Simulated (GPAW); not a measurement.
# Calculated records

```
C/Rh(110): work function by functional and basis
1.0
     3.80000    0.00000    0.00000
     0.00000    2.68701    0.00000
     0.00000    0.00000   21.87401
Rh C
5 1
Direct
  0.00000 0.00000 0.36573
  0.50000 0.50000 0.42715
  0.00000 0.00000 0.48753
  0.50000 0.50000 0.55553
  0.00000 0.00000 0.63230
  0.50000 0.50000 0.63959
# method: GPAW, PAW setups; slab in vacuum (and 2 further levels or steps)
# program: GPAW 26.7.0
# settings of one run: mode pw, cutoff 500 eV, PBE, k mesh (8, 12), fermi-dirac smearing, smearing width 0.1 eV, nbands 160, dipole on, probe 5.8 Å
# cost: 9 runs, 3.7 h in all on 1 thread of Arm Neoverse V1, shared host (the runs of this entry)
# notes: The in-plane lattice was kept as typed, which isn’t the functional’s own and leaves some strain; spin-orbit coupling and temperature are left out.
# work function, upper and lower face: 5.387 and 4.406 eV
# dipole along the normal: -0.0554 e Å
```

[Logs are printed without paths, hosts, clocks, repeated set-up lines and the standing remarks that a program may print on its own settings, such as how far it seeks lower states.]

[Hosts, paths, dates, database ids (printed as entryN), source tags and the programs' standing remarks are cut or masked in the printed files.]
